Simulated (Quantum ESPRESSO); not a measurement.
# 1T-PdTe2, 1 layer, stepped through biaxial strain, part 3 of 6

What law, if any, do the results for 1T-PdTe2, 1 layer follow against biaxial strain?

Quantum ESPRESSO 7.5; plane-wave DFT, PBE, GBRV ultrasoft pseudopotentials.

So far. Step 3 (Relaxation with pw.x, -4 %): The relaxation lowers the energy by 35 meV an atom. Step 4 (SCF with pw.x, -4 %): By band count these two levels touch or overlap: there is no gap, and they are no band edges.

### 5. Potential by pp.x, -4 %

plot_num = 11 writes the bare and Hartree potential, from which vacuum levels or, in a crystal, the mean potential are read.

m0.pot.in reads:

```
&inputpp
  prefix = 'm0.scf'
  outdir = './out'
  filplot = 'm0.pot.dat'
  plot_num = 11
/
```

Launch:

```bash
$ OMP_NUM_THREADS=1 mpirun -n 4 pp.x -in m0.pot.in > m0.pot.out
```

Output:

```text
[banner, memory and clock lines left out]
Program POST-PROC v.7.5 starts

          URL

     ./out/m0.scf.save/

     IMPORTANT: XC functional enforced from input :
     Exchange-correlation= PBE
                           (   1   4   3   4   0   0   0)
     Any further DFT definition will be discarded
     Please, verify this is what you really want

     negative rho (up, down):  8.180E-02 0.000E+00

     Calling punch_plot, plot_num =  11
     Writing data to file  m0.pot.dat
     Message from routine chdens:
     namelist plot not found or invalid, exiting
```

Wall time 0.98 s (4 MPI ranks of Arm Neoverse V1, shared host); peak memory 0.09 GiB; 3.6 s of CPU time.

Numbers from this step:

```
work function of the upper face                                       : 4.451 eV
slope of the potential above                                          : 2.97e-4 eV/Å
upper vacuum line continued to the top atoms, over the Fermi level    : 4.449 eV
work function of the lower face                                       : 4.451 eV
slope of the potential below                                          : -2.05e-4 eV/Å
lower vacuum line continued to the bottom atoms, over the Fermi level : 4.450 eV
```

Electrostatic potential energy of an electron; zero at the Fermi level. Potential energy, planar mean against z:

```csv
z (Å),"potential energy, planar mean (eV)"
0,4.45
1,4.45
2,4.45
3,4.45
4,4.44
5,4.33
6,2.74
7,15.2
8,-0.625
9,-5.53
10,14.4
11,3.00
12,3.95
13,4.41
14,4.45
15,4.45
16,4.45
17,4.45
```

### 6. Band structure, -4 %

Bands along a path place the edges.

m0.bands.in reads:

```
&control
  prefix = 'm0.bands'
  outdir = './out'
  pseudo_dir = './pseudo'
  calculation = 'bands'
/
&system
  ibrav = 0
  nat = 3
  ntyp = 2
  ecutwfc = 40
  ecutrho = 200
  occupations = 'smearing'
  smearing = 'fd'
  degauss = 0.002
  nbnd = 20
/
&electrons
  conv_thr = 1e-07
  mixing_beta = 0.4
  electron_maxstep = 120
  mixing_mode = 'plain'
/
ATOMIC_SPECIES
  Te  127.6000  te_pbe_v1.uspp.F.UPF
  Pd  106.4200  pd_pbe_v1.4.uspp.F.UPF
CELL_PARAMETERS angstrom
  3.87632079072000 0.00000000000000 0.00000000000000
  -1.93816039488000 3.35699227776000 0.00000000000000
  0.00000000000000 0.00000000000000 17.54099796700000
ATOMIC_POSITIONS crystal
  Te  0.666666666700 0.333333333300 0.414292539900
  Pd  0.000000000000 0.000000000000 0.500000000000
  Te  0.333333333300 0.666666666700 0.585707460100
K_POINTS crystal_b
4
  0.0000000000 0.0000000000 0.0000000000 12
  0.5000000000 0.0000000000 0.0000000000 12
  0.3333333333 0.3333333333 0.0000000000 12
  0.0000000000 0.0000000000 0.0000000000 1
```

Launch:

```bash
$ cp -r out/m0.scf.save out/m0.bands.save
$ cp out/m0.scf.xml out/m0.bands.xml
$ OMP_NUM_THREADS=1 mpirun -n 4 pw.x -nk 4 -in m0.bands.in > m0.bands.out
```

Output:

```text
[banner, memory and clock lines left out]
Program PWSCF v.7.5 starts

          URL

     Atomic positions and unit cell read from directory:
     ./out/m0.bands.save/

     Message from routine setup:
     using ibrav=0 with symmetry is DISCOURAGED, use correct ibrav instead

     G-vector sticks info

     bravais-lattice index     =            0
     lattice parameter (alat)  =       7.3252  a.u.
     unit-cell volume          =    1540.3555 (a.u.)^3
     number of atoms/cell      =            3
     number of atomic types    =            2
     number of electrons       =        28.00
     number of Kohn-Sham states=           20
     kinetic-energy cutoff     =      40.0000  Ry
     charge density cutoff     =     200.0000  Ry
     Exchange-correlation=  SLA  PW   PBX  PBC
                           (   1   4   3   4   0   0   0)

     celldm(1)=   7.325185  celldm(2)=   0.000000  celldm(3)=   0.000000
     celldm(4)=   0.000000  celldm(5)=   0.000000  celldm(6)=   0.000000

     crystal axes: (cart. coord. in units of alat)
               a(1) = (   1.000000   0.000000   0.000000 )
               a(2) = (  -0.500000   0.866025   0.000000 )
               a(3) = (   0.000000   0.000000   4.525167 )

     reciprocal axes: (cart. coord. in units 2 pi/alat)
               b(1) = (  1.000000  0.577350 -0.000000 )
               b(2) = (  0.000000  1.154701  0.000000 )
               b(3) = (  0.000000 -0.000000  0.220986 )

     PseudoPot. # 1 for Te read from file:
     ./pseudo/te_pbe_v1.uspp.F.UPF
     Pseudo is Ultrasoft + core correction, Zval =  6.0
     Generated by new atomic code, or converted to UPF format
     Using radial grid of  891 points,  5 beta functions with:
                l(1) =   0
                l(2) =   0
                l(3) =   1
                l(4) =   1
                l(5) =   2
     Q(r) pseudized with  6 coefficients,  rinner =    1.800   1.800   1.800
                                                       1.800   1.800

     PseudoPot. # 2 for Pd read from file:
     ./pseudo/pd_pbe_v1.4.uspp.F.UPF
     Pseudo is Ultrasoft + core correction, Zval = 16.0
     Generated by new atomic code, or converted to UPF format
     Using radial grid of  887 points,  6 beta functions with:
                l(1) =   0
                l(2) =   0
                l(3) =   1
                l(4) =   1
                l(5) =   2
                l(6) =   2
     Q(r) pseudized with  8 coefficients,  rinner =    1.130   1.130   1.130
                                                       1.130   1.130

     atomic species   valence    mass     pseudopotential
     Te                6.00   127.60000     Te( 1.00)
     Pd               16.00   106.42000     Pd( 1.00)

     12 Sym. Ops., with inversion, found

   Cartesian axes

     site n.     atom                  positions (alat units)
         1        Te     tau(   1) = (   0.5000000   0.2886751   1.8747428  )
         2        Pd     tau(   2) = (   0.0000000   0.0000000   2.2625834  )
         3        Te     tau(   3) = (   0.0000000   0.5773503   2.6504239  )

     number of k points=    37  Fermi-Dirac smearing, width (Ry)=  0.0020
                       cart. coord. in units 2pi/alat
        k(    1) = (   0.0000000   0.0000000   0.0000000), wk =   0.0540541
        k(    2) = (   0.0416667   0.0240563   0.0000000), wk =   0.0540541
        k(    3) = (   0.0833333   0.0481125   0.0000000), wk =   0.0540541
        k(    4) = (   0.1250000   0.0721688   0.0000000), wk =   0.0540541
        k(    5) = (   0.1666667   0.0962250   0.0000000), wk =   0.0540541
        k(    6) = (   0.2083333   0.1202813   0.0000000), wk =   0.0540541
        k(    7) = (   0.2500000   0.1443376   0.0000000), wk =   0.0540541
        k(    8) = (   0.2916667   0.1683938   0.0000000), wk =   0.0540541
        k(    9) = (   0.3333333   0.1924501   0.0000000), wk =   0.0540541
        k(   10) = (   0.3750000   0.2165064   0.0000000), wk =   0.0540541
        k(   11) = (   0.4166667   0.2405626   0.0000000), wk =   0.0540541
        k(   12) = (   0.4583333   0.2646189   0.0000000), wk =   0.0540541
        k(   13) = (   0.5000000   0.2886751   0.0000000), wk =   0.0540541
        k(   14) = (   0.4861111   0.3127314   0.0000000), wk =   0.0540541
        k(   15) = (   0.4722222   0.3367877   0.0000000), wk =   0.0540541
        k(   16) = (   0.4583333   0.3608439   0.0000000), wk =   0.0540541
        k(   17) = (   0.4444444   0.3849002   0.0000000), wk =   0.0540541
        k(   18) = (   0.4305556   0.4089564   0.0000000), wk =   0.0540541
        k(   19) = (   0.4166667   0.4330127   0.0000000), wk =   0.0540541
        k(   20) = (   0.4027778   0.4570690   0.0000000), wk =   0.0540541
        k(   21) = (   0.3888889   0.4811252   0.0000000), wk =   0.0540541
        k(   22) = (   0.3750000   0.5051815   0.0000000), wk =   0.0540541
        k(   23) = (   0.3611111   0.5292377   0.0000000), wk =   0.0540541
        k(   24) = (   0.3472222   0.5532940   0.0000000), wk =   0.0540541
        k(   25) = (   0.3333333   0.5773503   0.0000000), wk =   0.0540541
        k(   26) = (   0.3055556   0.5292377   0.0000000), wk =   0.0540541
        k(   27) = (   0.2777778   0.4811252   0.0000000), wk =   0.0540541
        k(   28) = (   0.2500000   0.4330127   0.0000000), wk =   0.0540541
        k(   29) = (   0.2222222   0.3849002   0.0000000), wk =   0.0540541
        k(   30) = (   0.1944444   0.3367877   0.0000000), wk =   0.0540541
        k(   31) = (   0.1666667   0.2886751   0.0000000), wk =   0.0540541
        k(   32) = (   0.1388889   0.2405626   0.0000000), wk =   0.0540541
        k(   33) = (   0.1111111   0.1924501   0.0000000), wk =   0.0540541
        k(   34) = (   0.0833333   0.1443376   0.0000000), wk =   0.0540541
        k(   35) = (   0.0555556   0.0962250   0.0000000), wk =   0.0540541
        k(   36) = (   0.0277778   0.0481125   0.0000000), wk =   0.0540541
        k(   37) = (   0.0000000   0.0000000   0.0000000), wk =   0.0540541

     Dense  grid:    73805 G-vectors     FFT dimensions: (  36,  36, 150)

     Smooth grid:    52615 G-vectors     FFT dimensions: (  30,  30, 135)

     The potential is recalculated from file :
     ./out/m0.bands.save/charge-density

     negative rho (up, down):  8.180E-02 0.000E+00
     Starting wfcs are   20 randomized atomic wfcs

     Band Structure Calculation
     Davidson diagonalization with overlap

     ethr =  3.57E-10,  avg # of iterations = 48.5

     End of band structure calculation

          k = 0.0000 0.0000 0.0000 (  6649 PWs)   bands (ev):

   -50.9851 -50.9450 -50.9450 -12.5439 -11.1681  -5.0313  -4.6269  -4.6269
    -3.3532  -3.3532  -2.1637  -0.9954   0.4207   0.4207   1.9989   1.9989
[...]
k = 0.2083 0.1203 0.0000 (  6597 PWs)   bands (ev):

   -50.9848 -50.9471 -50.9455 -12.1136 -11.0223  -4.8305  -4.5983  -4.4994
    -3.7605  -3.4068  -2.5105  -1.0815  -0.6282  -0.1729   0.3505   1.6675
     4.4769   4.8019   5.1760   5.7359

          k = 0.2500 0.1443 0.0000 (  6601 PWs)   bands (ev):

   -50.9846 -50.9479 -50.9457 -11.9410 -10.9725  -4.8650  -4.4705  -4.4438
    -3.9939  -3.3868  -2.6228  -1.4018  -0.8401  -0.4136   0.3645   1.6209
     4.5399   4.8709   5.1031   5.9455

          k = 0.2917 0.1684 0.0000 (  6585 PWs)   bands (ev):

   -50.9845 -50.9486 -50.9459 -11.7521 -10.9249  -4.9034  -4.4529  -4.3597
    -4.1769  -3.3390  -2.6990  -1.7462  -1.0980  -0.6672   0.5304   1.5898
     4.3074   5.0673   5.2332   6.0202

          k = 0.3333 0.1925 0.0000 (  6583 PWs)   bands (ev):

   -50.9844 -50.9493 -50.9461 -11.5560 -10.8849  -5.0048  -4.4987  -4.4473
    -4.0707  -3.2635  -2.7295  -2.1158  -1.3087  -0.9186   0.7276   1.5696
     4.0475   5.2310   5.4417   5.8323

          k = 0.3750 0.2165 0.0000 (  6571 PWs)   bands (ev):

   -50.9843 -50.9499 -50.9462 -11.3645 -10.8589  -5.2162  -4.5159  -4.4504
    -3.9538  -3.1682  -2.7241  -2.4541  -1.4838  -1.1524   0.9030   1.5567
     3.8489   5.2477   5.5616   5.8653

          k = 0.4167 0.2406 0.0000 (  6568 PWs)   bands (ev):

   -50.9842 -50.9504 -50.9463 -11.1911 -10.8541  -5.4415  -4.4573  -4.4242
    -3.9079  -3.0690  -2.8198  -2.5773  -1.6420  -1.3504   1.0301   1.5489
     3.7312   5.1518   5.5694   6.1345

          k = 0.4583 0.2646 0.0000 (  6570 PWs)   bands (ev):

   -50.9841 -50.9506 -50.9464 -11.0493 -10.8779  -5.6002  -4.4635  -4.2772
    -3.9643  -2.9899  -2.9792  -2.5059  -1.7750  -1.4884   1.1018   1.5446
     3.6821   5.0556   5.6372   6.1162

          k = 0.5000 0.2887 0.0000 (  6572 PWs)   bands (ev):

   -50.9841 -50.9507 -50.9464 -10.9642 -10.9215  -5.6567  -4.4659  -4.1273
    -4.0871  -3.0339  -2.9589  -2.4608  -1.8341  -1.5390   1.1242   1.5433
     3.6713   5.0194   5.6992   6.0065

          k = 0.4861 0.3127 0.0000 (  6574 PWs)   bands (ev):

   -50.9841 -50.9507 -50.9464 -10.9615 -10.9201  -5.6497  -4.4801  -4.1250
    -4.0707  -3.0423  -2.9586  -2.4783  -1.8279  -1.5474   1.1215   1.4965
     3.7064   5.0765   5.7194   6.0227

          k = 0.4722 0.3368 0.0000 (  6582 PWs)   bands (ev):

   -50.9841 -50.9507 -50.9465 -10.9534 -10.9161  -5.6287  -4.5163  -4.1181
    -4.0282  -3.0696  -2.9569  -2.5281  -1.8104  -1.5697   1.1131   1.3680
     3.8066   5.2271   5.7886   6.0725

          k = 0.4583 0.3608 0.0000 (  6582 PWs)   bands (ev):

   -50.9841 -50.9506 -50.9466 -10.9403 -10.9096  -5.5939  -4.5630  -4.1074
    -3.9717  -3.1215  -2.9523  -2.6013  -1.7848  -1.5991   1.0976   1.1856
     3.9576   5.4130   5.9374   6.1593

          k = 0.4444 0.3849 0.0000 (  6570 PWs)   bands (ev):

   -50.9841 -50.9505 -50.9468 -10.9230 -10.9009  -5.5456  -4.6122  -4.0947
    -3.9104  -3.2062  -2.9426  -2.6820  -1.7564  -1.6293   0.9797   1.0737
     4.1378   5.5715   6.1966   6.2862

          k = 0.4306 0.4090 0.0000 (  6568 PWs)   bands (ev):

   -50.9841 -50.9504 -50.9470 -10.9022 -10.8901  -5.4842  -4.6594  -4.0832
    -3.8503  -3.3267  -2.9254  -2.7547  -1.7320  -1.6569   0.7767   1.0400
     4.3221   5.6975   6.4267   6.5396

          k = 0.4167 0.4330 0.0000 (  6558 PWs)   bands (ev):

   -50.9841 -50.9503 -50.9473 -10.8794 -10.8778  -5.4104  -4.7018  -4.0806
    -3.7955  -3.4706  -2.8990  -2.8132  -1.7196  -1.6814   0.5981   0.9953
     4.4860   5.8135   6.3671   6.7724

          k = 0.4028 0.4571 0.0000 (  6564 PWs)   bands (ev):

   -50.9840 -50.9501 -50.9476 -10.8643 -10.8558  -5.3249  -4.7378  -4.1040
    -3.7490  -3.6077  -2.8631  -2.8597  -1.7257  -1.7038   0.4608   0.9390
     4.6109   5.9317   6.2389   7.0599

          k = 0.3889 0.4811 0.0000 (  6560 PWs)   bands (ev):

   -50.9840 -50.9499 -50.9479 -10.8501 -10.8335  -5.2289  -4.7665  -4.1802
    -3.7123  -3.6980  -2.8980  -2.8199  -1.7527  -1.7256   0.3755   0.8709
     4.6881   6.0549   6.1557   7.3999

          k = 0.3750 0.5052 0.0000 (  6534 PWs)   bands (ev):

   -50.9840 -50.9497 -50.9482 -10.8359 -10.8143  -5.1236  -4.7873  -4.3121
    -3.7283  -3.6865  -2.9302  -2.7745  -1.7943  -1.7486   0.3449   0.7917
     4.7213   6.1294   6.1797   7.6155

          k = 0.3611 0.5292 0.0000 (  6540 PWs)   bands (ev):

   -50.9840 -50.9495 -50.9485 -10.8222 -10.8006  -5.0109  -4.7999  -4.4689
    -3.7221  -3.6720  -2.9563  -2.7352  -1.8351  -1.7742   0.3641   0.7031
     4.7249   6.1553   6.2934   7.4695

          k = 0.3472 0.5533 0.0000 (  6532 PWs)   bands (ev):

   -50.9840 -50.9493 -50.9488 -10.8096 -10.7946  -4.8939  -4.8047  -4.6228
    -3.7020  -3.6697  -2.9746  -2.7106  -1.8549  -1.8038   0.4229   0.6080
     4.7167   6.2222   6.3611   7.2498

          k = 0.3333 0.5774 0.0000 (  6540 PWs)   bands (ev):

   -50.9840 -50.9490 -50.9490 -10.7987 -10.7987  -4.8022  -4.8022  -4.7321
    -3.6809  -3.6809  -2.9816  -2.7036  -1.8382  -1.8382   0.5102   0.5102
     4.7116   6.3193   6.3193   7.1671

          k = 0.3056 0.5292 0.0000 (  6545 PWs)   bands (ev):

   -50.9840 -50.9494 -50.9485 -10.8448 -10.7843  -4.9757  -4.7809  -4.5178
    -3.7460  -3.6675  -2.9466  -2.7040  -1.9210  -1.6941   0.3248   0.7278
     4.7436   5.9533   6.5748   7.3747

          k = 0.2778 0.4811 0.0000 (  6565 PWs)   bands (ev):

   -50.9840 -50.9497 -50.9480 -10.9484 -10.7829  -5.0577  -4.7530  -4.2932
    -3.8459  -3.7147  -2.8454  -2.6422  -2.0050  -1.4587   0.1848   0.9433
     4.8481   5.5573   6.8467   7.0811

          k = 0.2500 0.4330 0.0000 (  6565 PWs)   bands (ev):

   -50.9841 -50.9497 -50.9475 -11.1076 -10.7967  -5.0204  -4.7430  -4.1110
    -3.9219  -3.8112  -2.7410  -2.4818  -2.0265  -1.1889   0.1208   1.0953
     5.0128   5.2774   6.4788   7.2378

          k = 0.2222 0.3849 0.0000 (  6597 PWs)   bands (ev):

   -50.9842 -50.9494 -50.9470 -11.3093 -10.8263  -4.8909  -4.7645  -4.0237
    -3.9299  -3.8949  -2.7153  -2.2254  -1.9068  -0.9215   0.1539   1.1429
     5.1401   5.1909   6.0283   7.1013

          k = 0.1944 0.3368 0.0000 (  6581 PWs)   bands (ev):

   -50.9844 -50.9490 -50.9465 -11.5345 -10.8698  -4.8008  -4.7222  -4.1448
    -3.8743  -3.8280  -2.7294  -1.8808  -1.6832  -0.6894   0.2970   1.0888
     5.0976   5.2340   5.7644   6.6899

          k = 0.1667 0.2887 0.0000 (  6583 PWs)   bands (ev):

   -50.9845 -50.9483 -50.9461 -11.7640 -10.9235  -4.8245  -4.5855  -4.3183
    -3.7829  -3.7257  -2.7021  -1.4586  -1.4295  -0.5300   0.5486   0.9855
     4.9964   5.0464   5.7982   6.3146

          k = 0.1389 0.2406 0.0000 (  6605 PWs)   bands (ev):

   -50.9847 -50.9476 -50.9458 -11.9812 -10.9823  -4.8209  -4.5406  -4.4852
    -3.6786  -3.6075  -2.6059  -1.1586  -0.9782  -0.4797   0.8812   0.9110
     4.6978   4.9264   5.8601   6.0433

          k = 0.1111 0.1925 0.0000 (  6587 PWs)   bands (ev):

   -50.9848 -50.9468 -50.9455 -12.1734 -11.0405  -4.7896  -4.6797  -4.5225
    -3.5761  -3.5019  -2.4650  -0.8429  -0.5747  -0.4471   0.9294   1.2429
     4.4286   4.7658   5.6549   6.1170

          k = 0.0833 0.1443 0.0000 (  6605 PWs)   bands (ev):

   -50.9849 -50.9461 -50.9453 -12.3312 -11.0924  -4.8256  -4.7395  -4.5566
    -3.4854  -3.4283  -2.3300  -0.6982  -0.4642  -0.0159   1.0863   1.5736
     4.2021   4.6086   5.4194   5.9279

          k = 0.0556 0.0962 0.0000 (  6637 PWs)   bands (ev):

   -50.9850 -50.9455 -50.9451 -12.4480 -11.1332  -4.9376  -4.6849  -4.5924
    -3.4143  -3.3838  -2.2338  -0.8466  -0.0570   0.2671   1.4184   1.8215
     4.0205   4.4795   5.2206   5.4835

          k = 0.0278 0.0481 0.0000 (  6631 PWs)   bands (ev):

   -50.9851 -50.9451 -50.9450 -12.5197 -11.1592  -5.0076  -4.6428  -4.6178
    -3.3689  -3.3605  -2.1805  -0.9556   0.2826   0.3889   1.8115   1.9594
     3.8930   4.3874   5.0768   5.0789

          k = 0.0000 0.0000 0.0000 (  6649 PWs)   bands (ev):

   -50.9851 -50.9450 -50.9450 -12.5439 -11.1681  -5.0313  -4.6269  -4.6269
    -3.3532  -3.3532  -2.1637  -0.9954   0.4207   0.4207   1.9989   1.9989
     3.8446   4.3471   4.9008   5.0220

     XML data file, pseudopotentials, collected wavefunctions

                                        0.00s GPU  (     431 calls)
```

Elapsed: 18 s, on 4 MPI ranks; peak memory 0.33 GiB.

This step gave:

```
valence top, on the run's zero       : 0.4207 eV
conduction bottom, on the run's zero : 0.1208 eV
```

Band numbers count within the set of bands kept for display. Electronic bands along the path, in eV, zero at the Fermi level; # counts the bands kept:

```csv
point,#6,#7,#8,#9,#10,#11,#12,#13
Γ,-2.39,-1.23,0.19,0.19,1.77,1.77,3.61,4.12
halfway,-2.85,-1.63,-1.07,-0.64,0.13,1.39,4.31,4.64
M,-3.19,-2.69,-2.06,-1.77,0.89,1.31,3.44,4.79
halfway,-3.13,-3.04,-1.95,-1.91,0.37,0.77,4.26,5.58
K,-3.21,-2.93,-2.07,-2.07,0.28,0.28,4.48,6.09
halfway,-2.93,-1.69,-1.66,-0.76,0.32,0.76,4.77,4.82
Γ,-2.39,-1.23,0.19,0.19,1.77,1.77,3.61,4.12
```

By band count these two levels touch or overlap: there is no gap, and they are no band edges.

(Continued in part 4 of 6.)

[Logs are printed without paths, hosts, clocks, repeated set-up lines and the standing remarks that a program may print on its own settings, such as how far it seeks lower states.]

[Hosts, paths, dates, database ids (printed as entryN), source tags and the programs' standing remarks are cut or masked in the printed files.]

[Maps of the electrostatic potential energy from the unnamed code leave out the sawtooth potential of an applied field or a dipole correction, so their vacuum need not be flat; planar profiles and work functions include it.]
